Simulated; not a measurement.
# 1T-BiSBr monolayer: dipole of the cell against applied field, fitted and tested on a withheld row

System: 1T-BiSBr monolayer, 1 Br, 1 Bi and 1 S in the cell. Cell as run: a = 3.990, b = 3.990, c = 21.333 Å, angles 90.0, 90.0, 120.0°, 3 atoms. From the study “1T-BiSBr monolayer in a perpendicular field”.

Method: plane-wave DFT, LDA, built-in PAW; response to a field along the normal, atoms held. Semilocal functionals give gaps that are too small, and excitons are not included. The field series itself is without spin-orbit coupling.

Computed values, one withheld:

```tsv
applied field (V/Å)	dipole of the cell (e·Å)
-0.05	-0.0230
0	-0.0037
0.05	0.0155
0.1	?
0.2	0.0731
0.3	0.1115
```

Q: Choose a law, fit it, and give the withheld dipole of the cell (applied field = 0.1 V/Å).

**Law.** In a weak field the induced dipole is proportional to the field, so the points should lie on a straight line whose intercept is the permanent dipole. In symbols, p = c0 + c1 F, with dipole of the cell in e·Å.

**Fit.** Least squares on 5 rows: the means are 0.1 for F and 0.03468 for the value; the sums about the means are Sxx = 0.085 and Sxy = 0.032655. So c1 = Sxy/Sxx = 0.384176 and c0 = 0.03468 − c1 × 0.1 = -0.0037376.

```tsv
applied field (V/Å)	computed	fit	computed − fit
-0.05	-0.0230	-0.02295	-0.00005
0	-0.0037	-0.00374	0.00004
0.05	0.0155	0.01547	0.00003
0.2	0.0731	0.07310	0.00000
0.3	0.1115	0.11152	-0.00002
```

The slope, 0.384 e Å²/V, is the response of the cell; times 14.40 eV Å it is a polarisability volume α of 5.53 Å³. Over the cell's area of 13.78 Å², 4πα/A = 5.04 Å, which in a slab model is d (1 − 1/ε).

**Prediction.** At applied field = 0.1 V/Å the law predicts 0.03468 e·Å. The computed value is 0.0347 e·Å, within one unit of its last digit of the prediction. The row lies between fitted rows, so this is an interpolation. The miss is of the size of the rounding of the printed values.

Measured cost of this study's runs, whether or not they are used above (LDA, BiSBr, 3 atoms, k-mesh 12×12×1, cutoff 420 eV), all on 4 threads of Arm Neoverse N1, shared host:

| run | runs | wall time |
| --- | --- | --- |
| SCF, bands and DOS | 2 | 29 s each |
| SCF and bands | 4 | 17 to 20 s each |

[Logs are printed without paths, hosts, clocks, repeated set-up lines and the standing remarks that a program may print on its own settings, such as how far it seeks lower states.]

[Hosts, paths, dates, database ids (printed as entryN), source tags and the programs' standing remarks are cut or masked in the printed files.]

[Maps of the electrostatic potential energy from the program leave out the sawtooth potential of an applied field or a dipole correction, so their vacuum need not be flat; planar profiles and work functions include it.]
